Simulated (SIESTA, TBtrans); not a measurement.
# point contact of two Pb(111) tips, apexes (Pb and Pb) 3.41 Å apart as built, 3 x 3 cell: electron transport, first of a series, part 3 of 4

Aim: the trend of the conductance over a series that starts from point contact of two Pb(111) tips, apexes (Pb and Pb) 3.41 Å apart as built, 3 x 3 cell. The current runs along the third cell vector; the first and last atoms are layers of the leads.

SIESTA 5.4.2 and TBtrans 5.4.2; PBE, numerical atomic orbitals (DZP), PseudoDojo norm-conserving files converted to PSML; Green functions with half-infinite leads (the session's first sound run).

So far, transmission at the Fermi level: step 4 (T(E) at 0 V, case apex distance 3.41 Å) 2.01; step 6 (another cell, case apex distance 3.56 Å) 1.69; step 8 (another cell, case apex distance 3.96 Å) 0.935.

## Step 9: The junction at zero bias, case apex distance 4.46 Å

This step: PBE, numerical atomic orbitals (DZP), PseudoDojo norm-conserving files converted to PSML; periodic run of the junction (SIESTA 5.4.2).

Changed here: apex distance 4.46 Å.

Contents of DEV.fdf:

```
SystemLabel DEV
NumberOfAtoms 71
NumberOfSpecies 1
%block ChemicalSpeciesLabel
  1 82 Pb
%endblock ChemicalSpeciesLabel
LatticeConstant 1.0 Ang
%block LatticeVectors
  10.670241 0.000000 0.000000
  5.335121 9.240700 0.000000
  0.000000 0.000000 33.210311
%endblock LatticeVectors
AtomicCoordinatesFormat Ang
%block AtomicCoordinatesAndAtomicSpecies
  0.000000 0.000000 1.452036 1
  1.778374 3.080233 1.452036 1
  3.556747 6.160467 1.452036 1
  3.556747 0.000000 1.452036 1
  5.335121 3.080233 1.452036 1
  7.113494 6.160467 1.452036 1
  7.113494 0.000000 1.452036 1
  8.891868 3.080233 1.452036 1
  10.670241 6.160467 1.452036 1
  1.778374 1.026744 4.356108 1
  3.556747 4.106978 4.356108 1
  5.335121 7.187211 4.356108 1
  5.335121 1.026744 4.356108 1
  7.113494 4.106978 4.356108 1
  8.891868 7.187211 4.356108 1
  8.891868 1.026744 4.356108 1
  10.670241 4.106978 4.356108 1
  12.448615 7.187211 4.356108 1
  3.556747 2.053489 7.260180 1
  5.335121 5.133722 7.260180 1
  7.113494 8.213956 7.260180 1
  7.113494 2.053489 7.260180 1
  8.891868 5.133722 7.260180 1
  10.670241 8.213956 7.260180 1
  10.670241 2.053489 7.260180 1
  12.448615 5.133722 7.260180 1
  14.226988 8.213956 7.260180 1
  8.891868 3.080233 10.164251 1
  7.113494 6.160467 10.164251 1
  5.335121 3.080233 10.164251 1
  7.113494 4.106978 12.923120 1
  7.113494 4.106978 17.383120 1
  8.891868 3.080233 20.141988 1
  7.113494 6.160467 20.141988 1
  5.335121 3.080233 20.141988 1
  3.556747 2.053489 23.046060 1
  5.335121 5.133722 23.046060 1
  7.113494 8.213956 23.046060 1
  7.113494 2.053489 23.046060 1
  8.891868 5.133722 23.046060 1
  10.670241 8.213956 23.046060 1
  10.670241 2.053489 23.046060 1
  12.448615 5.133722 23.046060 1
  14.226988 8.213956 23.046060 1
  0.000000 0.000000 25.950132 1
  1.778374 3.080233 25.950132 1
  3.556747 6.160467 25.950132 1
  3.556747 0.000000 25.950132 1
  5.335121 3.080233 25.950132 1
  7.113494 6.160467 25.950132 1
  7.113494 0.000000 25.950132 1
  8.891868 3.080233 25.950132 1
  10.670241 6.160467 25.950132 1
  1.778374 1.026744 28.854204 1
  3.556747 4.106978 28.854204 1
  5.335121 7.187211 28.854204 1
  5.335121 1.026744 28.854204 1
  7.113494 4.106978 28.854204 1
  8.891868 7.187211 28.854204 1
  8.891868 1.026744 28.854204 1
  10.670241 4.106978 28.854204 1
  12.448615 7.187211 28.854204 1
  3.556747 2.053489 31.758275 1
  5.335121 5.133722 31.758275 1
  7.113494 8.213956 31.758275 1
  7.113494 2.053489 31.758275 1
  8.891868 5.133722 31.758275 1
  10.670241 8.213956 31.758275 1
  10.670241 2.053489 31.758275 1
  12.448615 5.133722 31.758275 1
  14.226988 8.213956 31.758275 1
%endblock AtomicCoordinatesAndAtomicSpecies
XC.Functional GGA
XC.Authors PBE
PAO.BasisSize DZP
PAO.EnergyShift 0.01 Ry
PAO.SplitNorm 0.15
Mesh.Cutoff 250 Ry
ElectronicTemperature 300 K
Spin non-polarized
MaxSCFIterations 200
SCF.MustConverge true
SCF.DM.Tolerance 0.0001
SCF.H.Tolerance 0.001 eV
SCF.Mixer.Method Pulay
SCF.Mixer.Weight 0.05
SCF.Mixer.History 10
WriteMullikenPop 1
%block kgrid.MonkhorstPack
  2 0 0 0.0
  0 2 0 0.0
  0 0 2 0.0
%endblock kgrid.MonkhorstPack
%block TS.Elecs
  Left
  Right
%endblock TS.Elecs
%block TS.Elec.Left
  HS ELEC.TSHS
  chemical-potential Left
  semi-inf-direction -A3
  electrode-position 1
  bulk false
  Eta 0.0001 eV
  Out-of-core true
  tbt.Out-of-core false
%endblock TS.Elec.Left
%block TS.Elec.Right
  HS ELEC.TSHS
  chemical-potential Right
  semi-inf-direction +A3
  electrode-position end -1
  bulk false
  Eta 0.0001 eV
  Out-of-core true
  tbt.Out-of-core false
%endblock TS.Elec.Right
%block TS.ChemPots
  Left
  Right
%endblock TS.ChemPots
%block TS.ChemPot.Left
  mu V/2
  contour.eq
    begin
      C-Left
      T-Left
    end
%endblock TS.ChemPot.Left
%block TS.Contour.C-Left
  part circle
  from -40.0 eV + V/2 to -10 kT + V/2
  points 25
  method g-legendre
%endblock TS.Contour.C-Left
%block TS.Contour.T-Left
  part tail
  from prev to inf
  points 10
  method g-fermi
%endblock TS.Contour.T-Left
%block TS.ChemPot.Right
  mu -V/2
  contour.eq
    begin
      C-Right
      T-Right
    end
%endblock TS.ChemPot.Right
%block TS.Contour.C-Right
  part circle
  from -40.0 eV - V/2 to -10 kT - V/2
  points 25
  method g-legendre
%endblock TS.Contour.C-Right
%block TS.Contour.T-Right
  part tail
  from prev to inf
  points 10
  method g-fermi
%endblock TS.Contour.T-Right
TS.Elecs.Neglect.Principal true
TS.Contours.Eq.Pole 2.5 eV
%block TS.Contours.nEq
  neq
%endblock TS.Contours.nEq
%block TS.Contour.nEq.neq
  part line
  from -|V|/2 - 5 kT to |V|/2 + 5 kT
  delta 0.02 eV
  method mid-rule
%endblock TS.Contour.nEq.neq
SaveElectrostaticPotential true
DM.UseSaveDM true
SolutionMethod diagon
TS.HS.Save true
```

The run is started by

```console
$ OMP_NUM_THREADS=1 mpirun -n 4 siesta DEV.fdf > s3.scf0.out
```

The program printed:

```text
[...]
initatomlists: Number of atoms, orbitals, and projectors:     71  1278  1278
siesta: k-grid: Number of k-points = 8
Attempting to read DM from file... Failed...
InitMesh: MESH = 90 x 90 x 320 = 2592000
[...]
iscf     Eharris(eV)        E_KS(eV)     FreeEng(eV)     dDmax    Ef(eV) dHmax(eV)
[...]
scf:   19  -135910.418039  -135910.418025  -135910.552060  0.000136 -3.269366  0.002492
   scf:   20  -135910.418031  -135910.418028  -135910.552061  0.000034 -3.269274  0.002163
   scf:   21  -135910.418030  -135910.418029  -135910.552062  0.000042 -3.269193  0.001351
   scf:   22  -135910.418031  -135910.418030  -135910.552062  0.000025 -3.269157  0.000849
[...]
SCF Convergence by DM+H criterion
max |DM_out - DM_in|         :     0.0000253054
max |H_out - H_in|      (eV) :     0.0008485969
SCF cycle converged after 22 iterations
siesta:         Total = -135910.418030
siesta:         Fermi =      -3.269157
dhscf: Vacuum level (max, mean) =    0.430413    0.291658 eV
Job completed
```

It took 5.3 min on 4 MPI ranks of Intel Xeon Platinum 8375C at 2.90GHz (Ice Lake), shared host; peak memory 2 GiB.

The largest force on an atom between the electrode layers is 1.2 eV/Å, so this geometry lies well off its minimum at this level.

## Step 10: Transmission at zero bias, case apex distance 4.46 Å

This step: PBE, numerical atomic orbitals (DZP), PseudoDojo norm-conserving files converted to PSML; Hamiltonian of the periodic cell between leads' self-energies (TBtrans 5.4.2).

Contents of TBT.fdf:

```
TS.Voltage 0 eV
TBT.HS DEV.TSHS
%block TBT.k
  4 0 0 0.0
  0 4 0 0.0
  0 0 1 0.0
%endblock TBT.k
%block TBT.Contour.line
  from -1.02 eV to 1.02 eV
  delta 0.04 eV
  method mid-rule
%endblock TBT.Contour.line
TBT.T.Bulk true
TBT.DOS.Gf true
TBT.T.Eig 3
TBT.Elecs.Eta 0.0001 eV
%include DEV.fdf
```

The run is started by

```console
$ OMP_NUM_THREADS=1 mpirun -n 4 tbtrans TBT.fdf > s3.tbt0.out
```

The program printed:

```text
[set-up: chosen lines alone; mixer, timer, moment and ruler lines and repeats of a warning are left out throughout]
                           *  WELCOME TO TBtrans  *
reinit: Reading from file TBT.fdf
reinit: System Label: DEV
tbt: Number of transport k-points = 10
tbt: Electronic temperature (reference)             =  300.0000 K
tbt: No applied bias
tbt:           >> Electrodes <<
tbt: >> Left
tbt:   Chemical shift                               =    0.000000 eV
tbt:   Electronic temperature                       =  300.000000 K
[...]
tbt:   Electronic temperature                       =  300.000000 K
tbt:   Electrode self-energy imaginary Eta          =  0.1000E-03 eV
ts:              >> TBtrans contour <<
 Left principal cell is perfect!
 Right principal cell is perfect!
Region (17): [A]-device
  [ 28 -- 44 ]
  [ 1 -- 27 ]
  [ 28 -- 31 ]
  [ 45 -- 71 ]
  [ 33 -- 44 ]
Region (3): [TRI] device region
tbt: [memory] sum of electrode and sparse: 57.076 MB
tbt: Estimated file size of DEV.TBT.nc: 2.510 MB
[...]
Currents (ensure entire Fermi function window):
Left -> Right, V [V] / I [A]:  0.00000     V /  0.00000     A
Left -> Right, V [V] / P [W]:  0.00000     V /  0.00000     W
```

It took 12 min on 4 MPI ranks; peak memory 0.69 GiB.

One spin. Table of transmission by energy, zero at the Fermi level:

energy (eV), transmission and a bar from the least value:
```
   -1.000      0.141 #
   -0.920      0.122 
   -0.880      0.129 
   -0.800      0.167 ##
   -0.720      0.192 ####
   -0.640      0.228 #####
   -0.600      0.251 #######
   -0.520      0.290 #########
   -0.440      0.332 ###########
   -0.360      0.356 ############
   -0.320      0.360 ############
   -0.240      0.340 ###########
   -0.160      0.339 ###########
   -0.120      0.351 ############
   -0.040      0.376 #############
    0.000      0.383 #############
    0.040      0.399 ##############
    0.120      0.434 ################
    0.160      0.443 ################
    0.240      0.471 ##################
    0.320      0.502 ###################
    0.360      0.516 ####################
    0.440      0.534 #####################
    0.520      0.549 ######################
    0.600      0.585 ########################
    0.640      0.605 #########################
    0.720      0.632 ##########################
    0.800      0.657 ###########################
    0.880      0.668 ############################
    0.920      0.683 #############################
    1.000      0.710 ##############################
```

The conductance is 0.387 G0, 0.19 times that of the case apex distance 3.41 Å. The largest eigenchannels at the Fermi level pass 0.25, 0.085 and 0.052 (means over the transverse mesh). By hand: Mott's formula S = −(π²k²T/3e) d ln T/dE has the factor 7.33 µV/K × eV at 300 K; T(−0.05 eV) = 0.3739 and T(+0.05 eV) = 0.4041 give a slope of 0.778 per eV and S ≈ -5.70 µV/K, against -5.96 from the full integral.

## Step 11: The junction at zero bias, case apex distance 5.06 Å

This step: PBE, numerical atomic orbitals (DZP), PseudoDojo norm-conserving files converted to PSML; periodic run of the junction (SIESTA 5.4.2).

Changed here: apex distance 5.06 Å.

DEV.fdf, as its differences from that of step 9:

```diff
@@ -10,3 +10,3 @@
   5.335121 9.240700 0.000000
-  0.000000 0.000000 33.210311
+  0.000000 0.000000 33.810311
 %endblock LatticeVectors
@@ -45,42 +45,42 @@
   7.113494 4.106978 12.923120 1
-  7.113494 4.106978 17.383120 1
-  8.891868 3.080233 20.141988 1
-  7.113494 6.160467 20.141988 1
-  5.335121 3.080233 20.141988 1
-  3.556747 2.053489 23.046060 1
-  5.335121 5.133722 23.046060 1
-  7.113494 8.213956 23.046060 1
-  7.113494 2.053489 23.046060 1
-  8.891868 5.133722 23.046060 1
-  10.670241 8.213956 23.046060 1
-  10.670241 2.053489 23.046060 1
-  12.448615 5.133722 23.046060 1
-  14.226988 8.213956 23.046060 1
-  0.000000 0.000000 25.950132 1
-  1.778374 3.080233 25.950132 1
-  3.556747 6.160467 25.950132 1
-  3.556747 0.000000 25.950132 1
-  5.335121 3.080233 25.950132 1
-  7.113494 6.160467 25.950132 1
-  7.113494 0.000000 25.950132 1
-  8.891868 3.080233 25.950132 1
-  10.670241 6.160467 25.950132 1
-  1.778374 1.026744 28.854204 1
-  3.556747 4.106978 28.854204 1
-  5.335121 7.187211 28.854204 1
-  5.335121 1.026744 28.854204 1
-  7.113494 4.106978 28.854204 1
-  8.891868 7.187211 28.854204 1
-  8.891868 1.026744 28.854204 1
-  10.670241 4.106978 28.854204 1
-  12.448615 7.187211 28.854204 1
-  3.556747 2.053489 31.758275 1
-  5.335121 5.133722 31.758275 1
-  7.113494 8.213956 31.758275 1
-  7.113494 2.053489 31.758275 1
-  8.891868 5.133722 31.758275 1
-  10.670241 8.213956 31.758275 1
-  10.670241 2.053489 31.758275 1
-  12.448615 5.133722 31.758275 1
-  14.226988 8.213956 31.758275 1
+  7.113494 4.106978 17.983120 1
+  8.891868 3.080233 20.741988 1
+  7.113494 6.160467 20.741988 1
+  5.335121 3.080233 20.741988 1
+  3.556747 2.053489 23.646060 1
+  5.335121 5.133722 23.646060 1
+  7.113494 8.213956 23.646060 1
+  7.113494 2.053489 23.646060 1
+  8.891868 5.133722 23.646060 1
+  10.670241 8.213956 23.646060 1
+  10.670241 2.053489 23.646060 1
+  12.448615 5.133722 23.646060 1
+  14.226988 8.213956 23.646060 1
+  0.000000 0.000000 26.550132 1
+  1.778374 3.080233 26.550132 1
+  3.556747 6.160467 26.550132 1
+  3.556747 0.000000 26.550132 1
+  5.335121 3.080233 26.550132 1
+  7.113494 6.160467 26.550132 1
+  7.113494 0.000000 26.550132 1
+  8.891868 3.080233 26.550132 1
+  10.670241 6.160467 26.550132 1
+  1.778374 1.026744 29.454204 1
+  3.556747 4.106978 29.454204 1
+  5.335121 7.187211 29.454204 1
+  5.335121 1.026744 29.454204 1
+  7.113494 4.106978 29.454204 1
+  8.891868 7.187211 29.454204 1
+  8.891868 1.026744 29.454204 1
+  10.670241 4.106978 29.454204 1
+  12.448615 7.187211 29.454204 1
+  3.556747 2.053489 32.358275 1
+  5.335121 5.133722 32.358275 1
+  7.113494 8.213956 32.358275 1
+  7.113494 2.053489 32.358275 1
+  8.891868 5.133722 32.358275 1
+  10.670241 8.213956 32.358275 1
+  10.670241 2.053489 32.358275 1
+  12.448615 5.133722 32.358275 1
+  14.226988 8.213956 32.358275 1
 %endblock AtomicCoordinatesAndAtomicSpecies
```

The run is started by

```console
$ OMP_NUM_THREADS=1 mpirun -n 4 siesta DEV.fdf > s4.scf0.out
```

The program printed:

```text
[...]
initatomlists: Number of atoms, orbitals, and projectors:     71  1278  1278
siesta: k-grid: Number of k-points = 8
Attempting to read DM from file... Failed...
InitMesh: MESH = 90 x 90 x 324 = 2624400
[...]
iscf     Eharris(eV)        E_KS(eV)     FreeEng(eV)     dDmax    Ef(eV) dHmax(eV)
[...]
scf:   18  -135910.325875  -135910.325893  -135910.457342  0.000057 -3.266164  0.007298
   scf:   19  -135910.325903  -135910.325898  -135910.457351  0.000096 -3.265923  0.004661
   scf:   20  -135910.325894  -135910.325897  -135910.457354  0.000085 -3.265745  0.002813
   scf:   21  -135910.325907  -135910.325902  -135910.457357  0.000091 -3.265494  0.000665
[...]
SCF Convergence by DM+H criterion
max |DM_out - DM_in|         :     0.0000912662
max |H_out - H_in|      (eV) :     0.0006647827
SCF cycle converged after 21 iterations
siesta:         Total = -135910.325902
siesta:         Fermi =      -3.265494
dhscf: Vacuum level (max, mean) =    0.426281    0.260297 eV
Job completed
```

Wall time 5.2 min (4 MPI ranks); peak memory 2 GiB.

The largest force on an atom between the electrode layers is 1.3 eV/Å, so this geometry lies well off its minimum at this level.

## Step 12: T(E) at 0 V, case apex distance 5.06 Å

This step: PBE, numerical atomic orbitals (DZP), PseudoDojo norm-conserving files converted to PSML; Hamiltonian of the periodic cell between leads' self-energies (TBtrans 5.4.2).

TBT.fdf is that of step 10.

The run is started by

```console
$ OMP_NUM_THREADS=1 mpirun -n 4 tbtrans TBT.fdf > s4.tbt0.out
```

The program printed:

```text
[set-up: chosen lines alone; mixer, timer, moment and ruler lines and repeats of a warning are left out throughout]
                           *  WELCOME TO TBtrans  *
reinit: Reading from file TBT.fdf
reinit: System Label: DEV
tbt: Number of transport k-points = 10
tbt: Electronic temperature (reference)             =  300.0000 K
tbt: No applied bias
tbt:           >> Electrodes <<
tbt: >> Left
tbt:   Chemical shift                               =    0.000000 eV
tbt:   Electronic temperature                       =  300.000000 K
[...]
tbt:   Electronic temperature                       =  300.000000 K
tbt:   Electrode self-energy imaginary Eta          =  0.1000E-03 eV
ts:              >> TBtrans contour <<
 Left principal cell is perfect!
 Right principal cell is perfect!
Region (17): [A]-device
  [ 28 -- 44 ]
  [ 1 -- 27 ]
  [ 28 -- 31 ]
  [ 45 -- 71 ]
  [ 33 -- 44 ]
Region (3): [TRI] device region
tbt: [memory] sum of electrode and sparse: 57.073 MB
tbt: Estimated file size of DEV.TBT.nc: 2.510 MB
[...]
Currents (ensure entire Fermi function window):
Left -> Right, V [V] / I [A]:  0.00000     V /  0.00000     A
Left -> Right, V [V] / P [W]:  0.00000     V /  0.00000     W
```

Wall time 12 min (4 MPI ranks); peak memory 0.69 GiB.

One spin. Transmission against energy, zero at the Fermi level:

energy (eV), transmission and a bar from the least value:
```
   -1.000      0.040 #
   -0.920      0.035 
   -0.880      0.037 
   -0.800      0.048 ##
   -0.720      0.056 ##
   -0.640      0.067 ####
   -0.600      0.074 ####
   -0.520      0.086 ######
   -0.440      0.098 #######
   -0.360      0.105 ########
   -0.320      0.105 ########
   -0.240      0.097 #######
   -0.160      0.097 #######
   -0.120      0.101 #######
   -0.040      0.107 ########
    0.000      0.110 ########
    0.040      0.116 #########
    0.120      0.132 ###########
    0.160      0.137 ###########
    0.240      0.153 #############
    0.320      0.168 ###############
    0.360      0.175 ###############
    0.440      0.187 #################
    0.520      0.199 ##################
    0.600      0.220 ####################
    0.640      0.233 ######################
    0.720      0.252 ########################
    0.800      0.271 ##########################
    0.880      0.280 ###########################
    0.920      0.288 ############################
    1.000      0.309 ##############################
```

The conductance is 0.112 G0, 0.056 times that of the case apex distance 3.41 Å. The largest eigenchannels at the Fermi level pass 0.083, 0.017 and 0.010 (means over the transverse mesh). The thermopower is negative, since T(E) rises through the Fermi level.

[end of part 3 of 4]

[Logs are printed without paths, hosts, clocks, repeated set-up lines and the standing remarks that a program may print on its own settings, such as how far it seeks lower states.]

[Hosts, paths, dates, database ids (printed as entryN), source tags and the programs' standing remarks are cut or masked in the printed files.]

[The hand estimate by Mott's formula is printed only where it lies within 25 % of the full integral.]
